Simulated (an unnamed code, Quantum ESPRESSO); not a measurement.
**W (001), bcc: biaxial strain and the free axis**

A thin film takes the in-plane lattice of its substrate and is free along the normal. How do the free axis and the stress follow the misfit? The strained cell has c along the film normal; unstrained it is a = 3.1525 Å, b = 3.1525 Å, c = 3.1525 Å, α = 90.00°, β = 90.00°, γ = 90.00°, with 2 atoms.

Calculated with Quantum ESPRESSO 7.5, PBEsol, GBRV 1.5 ultrasoft potentials, cutoff 680 eV, Fermi–Dirac smearing 0.05 eV, k-mesh 14×14×14, no spin polarisation, no spin-orbit coupling.

Relaxed positions at −3 %:

```
atom       x       y       z
   W  0.0000  0.0000  0.0000
   W  0.5000  0.5000  0.5000
```

| ε∥ (%) | a (Å) | c (Å) | ε⊥ (%) | σ (GPa, tension positive) |
| --- | --- | --- | --- | --- |
| −3 | 3.0580 | 3.2374 | 2.693 | −19.04 |
| −2 | 3.0895 | 3.2082 | 1.765 | −12.41 |
| 1 | 3.1841 | 3.1297 | −0.726 | 5.57 |
| 2 | 3.2156 | 3.1076 | −1.424 | 11.19 |
| 3 | 3.2471 | 3.0857 | −2.120 | 16.26 |

**Question.** A film of this kind shows the reflection with d = c/2 at 2θ = 57.933° (Cu Kα1, λ = 1.5406 Å). What are its in-plane strain and stress?

Least squares with y = y0 + y1 ε + y2 ε² (ε in %) gives ε⊥ = 0.060 + (−0.8011) ε + (0.0255) ε² and σ = −0.10 + (5.886) ε + (−0.140) ε² GPa. The linear terms put the ratio of free to applied strain at −0.801 and the biaxial modulus at 589 GPa.

Bragg's law gives c = 2λ/(2 sin θ) = 3.1811 Å, so ε⊥ = 0.906 %. Solving the quadratic for the root near zero gives ε∥ = −1.02 % and σ = −6.27 GPa. The run was made at −1 % and its stress is −6.01 GPa.

For a cubic crystal strained in (001), ε⊥/ε∥ = −R with R = 2C12/C11, the modulus is C11 + C12 − 2C12²/C11 = C11(1 + R/2 − R²/2), so C11 = 545 GPa and C12 = 218 GPa.

The negative ε² term means that the crystal stiffens in compression and softens in tension.

The same fit over all rows at other levels or in other programs gives the strain ratio = −0.801 with PBEsol (Quantum ESPRESSO, PseudoDojo), −0.810 with LDA (Quantum ESPRESSO, GBRV) and −0.802 with PBEsol (unnamed code).

Wall times in the study that this comes from, which may hold more runs than are used here (cell relaxation, W), on shared hosts:

| program | level | atoms | k-mesh | cutoff | hardware | runs | wall time |
| --- | --- | --- | --- | --- | --- | --- | --- |
| unnamed code | PBEsol | 1 | 19×19×19 | 600 eV | 4 threads of Arm Neoverse V2 | 1 | 4.5 s |
| unnamed code | PBEsol | 2 | 14×14×14 | 600 eV | 4 threads of Arm Neoverse V2 | 7 | 9.3 to 12 s each |

[Logs are printed without paths, hosts, clocks, repeated set-up lines and the standing remarks that a program may print on its own settings, such as how far it seeks lower states.]
